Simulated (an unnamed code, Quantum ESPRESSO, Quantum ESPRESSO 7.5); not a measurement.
**From contact to tunnelling: a Si chain with one bond drawn out**

Wanted: T at the Fermi level along a series, and its decay constant, for a Si chain with one bond drawn out.

Main program and level: Quantum ESPRESSO 7.5; plane-wave DFT, PBE, GBRV ultrasoft pseudopotentials (cross-check by the unnamed code with PAW datasets).

Report form: the programs' logs are mostly left out.

### 1. Set-up

The cell holds 10 atoms: 10 Si. Its edges and angles: a = 7.500 Å, b = 7.500 Å, c = 22.300 Å, α = 90.0°, β = 90.0°, γ = 90.0°. Regions: left lead, 5 atoms (5 Si); right lead, 5 atoms (5 Si). Vacuum lies along a and b. The structure is stacked along c, and the current runs across the ab planes.

### 2. Self-consistent run, 0.3 Å

One periodic cell holds a stretch of lead, the junction and more lead; the atoms stay as built.

The input, j0.scf.in:

```
&control
  prefix = 'j0.scf'
  outdir = './out'
  pseudo_dir = './pseudo'
  calculation = 'scf'
  tprnfor = .true.
/
&system
  ibrav = 0
  nat = 10
  ntyp = 1
  ecutwfc = 34
  ecutrho = 170
  occupations = 'smearing'
  smearing = 'mv'
  degauss = 0.01
/
&electrons
  conv_thr = 1e-07
  mixing_beta = 0.25
  electron_maxstep = 120
  mixing_mode = 'local-TF'
/
ATOMIC_SPECIES
  Si  28.0850  si_pbe_v1.uspp.F.UPF
CELL_PARAMETERS angstrom
  7.50000000000000 0.00000000000000 0.00000000000000
  0.00000000000000 7.50000000000000 0.00000000000000
  0.00000000000000 0.00000000000000 22.30000000000000
ATOMIC_POSITIONS crystal
  Si  0.500000000000 0.500000000000 0.000000000000
  Si  0.500000000000 0.500000000000 0.098654708520
  Si  0.500000000000 0.500000000000 0.197309417040
  Si  0.500000000000 0.500000000000 0.295964125561
  Si  0.500000000000 0.500000000000 0.394618834081
  Si  0.500000000000 0.500000000000 0.506726457399
  Si  0.500000000000 0.500000000000 0.605381165919
  Si  0.500000000000 0.500000000000 0.704035874439
  Si  0.500000000000 0.500000000000 0.802690582960
  Si  0.500000000000 0.500000000000 0.901345291480
K_POINTS automatic
  1 1 3 0 0 0
```

Started as:

```bash
$ OMP_NUM_THREADS=1 mpirun -n 4 pw.x -nk 1 -in j0.scf.in > j0.scf.out
```

Numbers from this step:

```
free energy  : -1285.0845 eV
Fermi energy : -3.340 eV
```

The run needed 18 iterations to bring the estimated error under 1e-07 Ry; the largest force on any atom, held or free, is 0.97 eV/Å.

### 3. The open system, 0.3 Å

prefixt takes both regions from one run: the lead from 0 to bdl, the scattering region from bdl to bds (units of alat). ikind = 1 puts the same lead on both sides. The program's T_tot counts both spins in a run without spin; the tables below give T per spin.

The input, j0.cond.in:

```
&inputcond
  outdir = './out'
  prefixt = 'j0.scf'
  tran_file = 'j0.cond.dat'
  bdl = 0.5866666667
  bds = 2.9733333333
  ikind = 1
  ewind = 4.0
  epsproj = 1e-05
  nz1 = 7
  energy0 = 2.0
  denergy = -0.1
/
1
  0.00000000 0.00000000 1.00000000
41
```

Started as:

```bash
$ OMP_NUM_THREADS=1 mpirun -n 4 pwcond.x -in j0.cond.in > j0.cond.out
```

This step gave:

- lead channels at the Fermi level, one spin: 3
- transmission at the Fermi level, one spin: 2.705
- conductance: 2.705 G₀

Per spin. Table of open channels by energy, zero at the Fermi level:

```
energy (eV)  open channels
      -2.00              0
      -1.90              0
      -1.70              0
      -1.60              0
      -1.40              0
      -1.30              2
      -1.20              2
      -1.00              2
      -0.90              3
      -0.80              3
      -0.60              3
      -0.50              3
      -0.30              3
      -0.20              3
      -0.10              3
       0.00              3
       0.10              3
       0.20              3
       0.30              3
       0.50              3
       0.60              3
       0.80              3
       0.90              3
       1.00              3
       1.20              3
       1.30              3
       1.40              3
       1.60              3
       1.70              3
       1.90              3
       2.00              3
```

Per spin. The transmission by energy, zero at the Fermi level:

energy (eV), transmission and a bar:
```
    -2.00       0.00 
    -1.90       0.00 
    -1.80       0.00 
    -1.70       0.00 
    -1.60       0.00 
    -1.50       0.00 
    -1.40       0.00 
    -1.20       0.41 #####
    -1.10       0.74 ########
    -1.00       1.05 ############
    -0.90       1.53 #################
    -0.80       1.95 ######################
    -0.70       2.17 ########################
    -0.60       2.32 ##########################
    -0.50       2.44 ###########################
    -0.40       2.53 ############################
    -0.30       2.60 #############################
    -0.20       2.65 #############################
    -0.10       2.69 ##############################
     0.00       2.71 ##############################
     0.10       2.71 ##############################
     0.20       2.70 ##############################
     0.30       2.69 ##############################
     0.40       2.68 ##############################
     0.50       2.65 #############################
     0.60       2.64 #############################
     0.70       2.63 #############################
     0.80       2.63 #############################
     0.90       2.62 #############################
     1.00       2.62 #############################
     1.10       2.62 #############################
     1.20       2.63 #############################
     1.40       2.64 #############################
     1.50       2.65 #############################
     1.60       2.66 #############################
     1.70       2.66 #############################
     1.80       2.67 ##############################
     1.90       2.67 ##############################
     2.00       2.68 ##############################
```

### 4. The same in the unnamed code, 0.3 Å

As a check, the same structure is run in the unnamed code.

Level of this step: plane-wave DFT, PBE, unnamed-code PAW (unnamed code).

The input, input.yaml:

```yaml
crystal:
  lattice:
    - [7.5, 0.0, 0.0]
    - [0.0, 7.5, 0.0]
    - [0.0, 0.0, 22.3]
  atoms:
    - { symbol: Si, position: [0.5, 0.5, 0.0] }
    - { symbol: Si, position: [0.5, 0.5, 0.0986547085] }
    - { symbol: Si, position: [0.5, 0.5, 0.197309417] }
    - { symbol: Si, position: [0.5, 0.5, 0.2959641256] }
    - { symbol: Si, position: [0.5, 0.5, 0.3946188341] }
    - { symbol: Si, position: [0.5, 0.5, 0.5067264574] }
    - { symbol: Si, position: [0.5, 0.5, 0.6053811659] }
    - { symbol: Si, position: [0.5, 0.5, 0.7040358744] }
    - { symbol: Si, position: [0.5, 0.5, 0.802690583] }
    - { symbol: Si, position: [0.5, 0.5, 0.9013452915] }
kpoints:
  mp_grid: { grid: [1, 1, 4] }
hamiltonian:
  xc: pbe
scf:
  occupations: { method: fermi_dirac, width: 0.1 }
  convergence: { dr2_threshold: 1.0e-08 }
output:
  transmission:
    leads: [[0, 1]]
    e_range: [-2.0, 2.0]
    de: 0.05
    kmesh: [1, 1]
    reduced_basis: true
  write_potential: true
  write_density: true
  volumetric_format: npy
```

Started as:

```bash
$ dft run input.yaml --threads 4 --pin off --max-ram 8192MiB --backend cpu --events-out ev --progress --plain --runs-dir out
```

Elapsed: 19 s, on 4 threads; peak memory 1.2 GiB.

This step gave:

| Property | Result |
| --- | --- |
| free energy | -6337.6958 eV |
| energy at zero smearing | -6337.5495 eV |
| smearing term TS | 0.2925 eV |
| Fermi energy | -3.279 eV |
| symmetry operations | 16 |
| transmission at the Fermi level, one spin | 2.668 |
| step of the lead's Hamiltonian over a period | 26.4 meV |

Per spin. The transmission by energy, zero at the Fermi level:

```
energy (eV)  transmission
      -2.00             0
      -1.90             0
      -1.80             0
      -1.70             0
      -1.55             0
      -1.45             0
      -1.35        0.0886
      -1.25         0.449
      -1.15         0.834
      -1.05          1.10
      -0.90          1.84
      -0.80          2.10
      -0.70          2.27
      -0.60          2.40
      -0.50          2.50
      -0.40          2.57
      -0.25          2.63
      -0.15          2.65
      -0.05          2.67
       0.00          2.67
       0.05          2.67
       0.15          2.67
       0.25          2.66
       0.40          2.65
       0.50          2.65
       0.60          2.64
       0.70          2.64
       0.80          2.63
       0.90          2.63
       1.05          2.63
       1.15          2.64
       1.25          2.64
       1.35          2.65
       1.45          2.65
       1.55          2.66
       1.70          2.66
       1.80          2.67
       1.90          2.67
       2.00          2.68
```

Per spin. Table of open channels by energy, zero at the Fermi level:

```
energy (eV)  open channels
      -2.00              0
      -1.85              0
      -1.70              0
      -1.60              0
      -1.45              0
      -1.30              2
      -1.15              2
      -1.05              2
      -0.90              3
      -0.75              3
      -0.60              3
      -0.50              3
      -0.35              3
      -0.20              3
      -0.05              3
       0.00              3
       0.05              3
       0.20              3
       0.35              3
       0.50              3
       0.60              3
       0.75              3
       0.90              3
       1.05              3
       1.15              3
       1.30              3
       1.45              3
       1.60              3
       1.70              3
       1.85              3
       2.00              3
```

The unnamed code finds T = 2.67 against pwcond's 2.71.

### 5. Ground state, 0.8 Å

Level of this step: plane-wave DFT, PBE, GBRV ultrasoft pseudopotentials (Quantum ESPRESSO 7.5).

The input, j1.scf.in:

```
&control
  prefix = 'j1.scf'
  outdir = './out'
  pseudo_dir = './pseudo'
  calculation = 'scf'
  tprnfor = .true.
/
&system
  ibrav = 0
  nat = 10
  ntyp = 1
  ecutwfc = 34
  ecutrho = 170
  occupations = 'smearing'
  smearing = 'mv'
  degauss = 0.01
/
&electrons
  conv_thr = 1e-07
  mixing_beta = 0.25
  electron_maxstep = 120
  mixing_mode = 'local-TF'
/
ATOMIC_SPECIES
  Si  28.0850  si_pbe_v1.uspp.F.UPF
CELL_PARAMETERS angstrom
  7.50000000000000 0.00000000000000 0.00000000000000
  0.00000000000000 7.50000000000000 0.00000000000000
  0.00000000000000 0.00000000000000 22.80000000000000
ATOMIC_POSITIONS crystal
  Si  0.500000000000 0.500000000000 0.000000000000
  Si  0.500000000000 0.500000000000 0.096491228070
  Si  0.500000000000 0.500000000000 0.192982456140
  Si  0.500000000000 0.500000000000 0.289473684211
  Si  0.500000000000 0.500000000000 0.385964912281
  Si  0.500000000000 0.500000000000 0.517543859649
  Si  0.500000000000 0.500000000000 0.614035087719
  Si  0.500000000000 0.500000000000 0.710526315789
  Si  0.500000000000 0.500000000000 0.807017543860
  Si  0.500000000000 0.500000000000 0.903508771930
K_POINTS automatic
  1 1 3 0 0 0
```

Started as:

```bash
$ OMP_NUM_THREADS=1 mpirun -n 4 pw.x -nk 1 -in j1.scf.in > j1.scf.out
```

This step gave:

| Item | Value |
| --- | --- |
| free energy | -1284.8009 eV |
| Fermi energy | -3.288 eV |

### 6. The open system, 0.8 Å

The input, j1.cond.in:

```
&inputcond
  outdir = './out'
  prefixt = 'j1.scf'
  tran_file = 'j1.cond.dat'
  bdl = 0.5866666667
  bds = 3.0400000000
  ikind = 1
  ewind = 4.0
  epsproj = 1e-05
  nz1 = 7
  energy0 = 2.0
  denergy = -0.1
/
1
  0.00000000 0.00000000 1.00000000
41
```

Started as:

```bash
$ OMP_NUM_THREADS=1 mpirun -n 4 pwcond.x -in j1.cond.in > j1.cond.out
```

This step gave:

* transmission at the Fermi level, one spin: 1.565
* conductance: 1.565 G₀

Per spin. Table of transmission by energy, zero at the Fermi level:

energy (eV), transmission and a bar:
```
    -2.00       0.00 
    -1.90       0.00 
    -1.80       0.00 
    -1.70       0.00 
    -1.60       0.00 
    -1.50       0.00 
    -1.40       0.00 
    -1.20       0.08 #
    -1.10       0.12 ##
    -1.00       0.18 ###
    -0.90       0.30 ######
    -0.80       0.46 #########
    -0.70       0.60 ###########
    -0.60       0.74 ##############
    -0.50       0.88 #################
    -0.40       1.03 ###################
    -0.30       1.19 ######################
    -0.20       1.34 #########################
    -0.10       1.47 ############################
     0.00       1.56 #############################
     0.10       1.60 ##############################
     0.20       1.60 ##############################
     0.30       1.56 #############################
     0.40       0.45 ########
     0.50       1.32 #########################
     0.60       1.36 #########################
     0.70       1.34 #########################
     0.80       1.32 #########################
     0.90       1.30 ########################
     1.00       1.30 ########################
     1.10       1.31 ########################
     1.20       1.32 #########################
     1.40       1.36 #########################
     1.50       1.38 ##########################
     1.60       1.41 ##########################
     1.70       1.43 ###########################
     1.80       1.45 ###########################
     1.90       1.47 ###########################
     2.00       1.49 ############################
```

T goes from 2.71 to 1.56, a factor of 1.7.

### 7. Cross-check with the unnamed code, 0.8 Å

Level of this step: plane-wave DFT, PBE, unnamed-code PAW (unnamed code).

input.yaml, the sections that differ from step 4:

```yaml
crystal:
  lattice:
    - [7.5, 0.0, 0.0]
    - [0.0, 7.5, 0.0]
    - [0.0, 0.0, 22.8]
  atoms:
    - { symbol: Si, position: [0.5, 0.5, 0.0] }
    - { symbol: Si, position: [0.5, 0.5, 0.0964912281] }
    - { symbol: Si, position: [0.5, 0.5, 0.1929824561] }
    - { symbol: Si, position: [0.5, 0.5, 0.2894736842] }
    - { symbol: Si, position: [0.5, 0.5, 0.3859649123] }
    - { symbol: Si, position: [0.5, 0.5, 0.5175438596] }
    - { symbol: Si, position: [0.5, 0.5, 0.6140350877] }
    - { symbol: Si, position: [0.5, 0.5, 0.7105263158] }
    - { symbol: Si, position: [0.5, 0.5, 0.8070175439] }
    - { symbol: Si, position: [0.5, 0.5, 0.9035087719] }
# kpoints, hamiltonian, scf, output: as in step 4
```

Started as:

```bash
$ dft run input.yaml --threads 4 --pin off --max-ram 8192MiB --backend cpu --events-out ev --progress --plain --runs-dir out
```

The job ended after 21 s (4 threads; peak memory 1.2 GiB; 75 s of CPU time).

Numbers from this step:

```
free energy                                  : -6337.3810 eV
energy at zero smearing                      : -6337.2105 eV
smearing term TS                             : 0.3410 eV
Fermi energy                                 : -3.283 eV
transmission at the Fermi level, one spin    : 1.400
step of the lead's Hamiltonian over a period : 41.9 meV
```

Per spin. Table of transmission by energy, zero at the Fermi level:

```
energy (eV)  transmission
     -2.000             0
     -1.800             0
     -1.600             0
     -1.400        3.0e-4
     -1.200        0.0732
     -1.000         0.199
     -0.800         0.477
     -0.600         0.776
     -0.400          1.10
     -0.200          1.33
      0.000          1.40
      0.200          1.38
      0.400          1.34
      0.600          1.31
      0.800          1.30
      1.000          1.31
      1.200          1.34
      1.400          1.37
      1.600          1.41
      1.800          1.45
      2.000          1.49
```

The unnamed code finds T = 1.40 against pwcond's 1.56.

### 8. SCF with pw.x, 1.4 Å

Level of this step: plane-wave DFT, PBE, GBRV ultrasoft pseudopotentials (Quantum ESPRESSO 7.5).

The input, j2.scf.in:

```
&control
  prefix = 'j2.scf'
  outdir = './out'
  pseudo_dir = './pseudo'
  calculation = 'scf'
  tprnfor = .true.
/
&system
  ibrav = 0
  nat = 10
  ntyp = 1
  ecutwfc = 34
  ecutrho = 170
  occupations = 'smearing'
  smearing = 'mv'
  degauss = 0.01
/
&electrons
  conv_thr = 1e-07
  mixing_beta = 0.25
  electron_maxstep = 120
  mixing_mode = 'local-TF'
/
ATOMIC_SPECIES
  Si  28.0850  si_pbe_v1.uspp.F.UPF
CELL_PARAMETERS angstrom
  7.50000000000000 0.00000000000000 0.00000000000000
  0.00000000000000 7.50000000000000 0.00000000000000
  0.00000000000000 0.00000000000000 23.40000000000000
ATOMIC_POSITIONS crystal
  Si  0.500000000000 0.500000000000 0.000000000000
  Si  0.500000000000 0.500000000000 0.094017094017
  Si  0.500000000000 0.500000000000 0.188034188034
  Si  0.500000000000 0.500000000000 0.282051282051
  Si  0.500000000000 0.500000000000 0.376068376068
  Si  0.500000000000 0.500000000000 0.529914529915
  Si  0.500000000000 0.500000000000 0.623931623932
  Si  0.500000000000 0.500000000000 0.717948717949
  Si  0.500000000000 0.500000000000 0.811965811966
  Si  0.500000000000 0.500000000000 0.905982905983
K_POINTS automatic
  1 1 3 0 0 0
```

Started as:

```bash
$ OMP_NUM_THREADS=1 mpirun -n 4 pw.x -nk 1 -in j2.scf.in > j2.scf.out
```

Numbers from this step:

* free energy: -1284.6551 eV
* Fermi energy: -3.258 eV

### 9. Transmission with pwcond.x, 1.4 Å

The input, j2.cond.in:

```
&inputcond
  outdir = './out'
  prefixt = 'j2.scf'
  tran_file = 'j2.cond.dat'
  bdl = 0.5866666667
  bds = 3.1200000000
  ikind = 1
  ewind = 4.0
  epsproj = 1e-05
  nz1 = 7
  energy0 = 2.0
  denergy = -0.1
/
1
  0.00000000 0.00000000 1.00000000
41
```

Started as:

```bash
$ OMP_NUM_THREADS=1 mpirun -n 4 pwcond.x -in j2.cond.in > j2.cond.out
```

Numbers from this step:

| Item | Value |
| --- | --- |
| transmission at the Fermi level, one spin | 0.4737 |
| conductance | 0.4737 G₀ |

Per spin. Transmission against energy, zero at the Fermi level:

```
energy (eV)  transmission
      -2.00             0
      -1.90             0
      -1.80             0
      -1.70             0
      -1.60             0
      -1.50             0
      -1.40             0
      -1.20        0.0154
      -1.10        0.0208
      -1.00        0.0289
      -0.90        0.0633
      -0.80        0.0976
      -0.70         0.132
      -0.60         0.168
      -0.50         0.208
      -0.40         0.253
      -0.30         0.307
      -0.20         0.367
      -0.10         0.427
       0.00         0.474
       0.10         0.496
       0.20         0.493
       0.30         0.446
       0.40         0.174
       0.50         0.405
       0.60         0.410
       0.70         0.407
       0.80         0.406
       0.90         0.409
       1.00         0.415
       1.10         0.424
       1.20         0.436
       1.40         0.464
       1.50         0.481
       1.60         0.497
       1.70         0.514
       1.80         0.530
       1.90         0.546
       2.00         0.562
```

T goes from 1.56 to 0.474, a factor of 3.3.

### 10. Cross-check with the unnamed code, 1.4 Å

Level of this step: plane-wave DFT, PBE, unnamed-code PAW (unnamed code).

The input, input.yaml:

```yaml
crystal:
  lattice:
    - [7.5, 0.0, 0.0]
    - [0.0, 7.5, 0.0]
    - [0.0, 0.0, 23.4]
  atoms:
    - { symbol: Si, position: [0.5, 0.5, 0.0] }
    - { symbol: Si, position: [0.5, 0.5, 0.094017094] }
    - { symbol: Si, position: [0.5, 0.5, 0.188034188] }
    - { symbol: Si, position: [0.5, 0.5, 0.2820512821] }
    - { symbol: Si, position: [0.5, 0.5, 0.3760683761] }
    - { symbol: Si, position: [0.5, 0.5, 0.5299145299] }
    - { symbol: Si, position: [0.5, 0.5, 0.6239316239] }
    - { symbol: Si, position: [0.5, 0.5, 0.7179487179] }
    - { symbol: Si, position: [0.5, 0.5, 0.811965812] }
    - { symbol: Si, position: [0.5, 0.5, 0.905982906] }
kpoints:
  mp_grid: { grid: [1, 1, 4] }
hamiltonian:
  xc: pbe
scf:
  occupations: { method: fermi_dirac, width: 0.1 }
  convergence: { dr2_threshold: 1.0e-08 }
output:
  transmission:
    leads: [[0, 1]]
    e_range: [-2.0, 2.0]
    de: 0.05
    kmesh: [1, 1]
    reduced_basis: true
  write_potential: true
  write_density: true
  volumetric_format: npy
  elf: true
```

Started as:

```bash
$ dft run input.yaml --threads 4 --pin off --max-ram 8192MiB --backend cpu --events-out ev --progress --plain --runs-dir out
```

Elapsed: 20 s, on 4 threads; peak memory 1.3 GiB; 71 s of CPU time.

This step gave:

```
free energy                                  : -6337.2539 eV
energy at zero smearing                      : -6337.0708 eV
smearing term TS                             : 0.3662 eV
Fermi energy                                 : -3.304 eV
transmission at the Fermi level, one spin    : 0.3941
step of the lead's Hamiltonian over a period : 42.6 meV
```

Per spin. Table of transmission by energy, zero at the Fermi level:

energy (eV), transmission and a bar:
```
   -2.000      0.000 
   -1.800      0.000 
   -1.600      0.000 
   -1.400      0.000 
   -1.200      0.011 #
   -1.000      0.026 #
   -0.800      0.085 #####
   -0.600      0.156 ########
   -0.400      0.255 ##############
   -0.200      0.351 ###################
    0.000      0.394 #####################
    0.200      0.394 #####################
    0.400      0.386 #####################
    0.600      0.386 #####################
    0.800      0.396 #####################
    1.000      0.413 ######################
    1.200      0.435 ########################
    1.400      0.462 #########################
    1.600      0.491 ###########################
    1.800      0.522 ############################
    2.000      0.554 ##############################
```

The unnamed code finds T = 0.394 against pwcond's 0.474.

[end of part 1 of 2]

[Logs are printed without paths, hosts, clocks, repeated set-up lines and the standing remarks that a program may print on its own settings, such as how far it seeks lower states.]

[Hosts, paths, dates, database ids (printed as entryN), source tags and the programs' standing remarks are cut or masked in the printed files.]

[Maps of the electrostatic potential energy from the unnamed code leave out the sawtooth potential of an applied field or a dipole correction, so their vacuum need not be flat; planar profiles and work functions include it.]
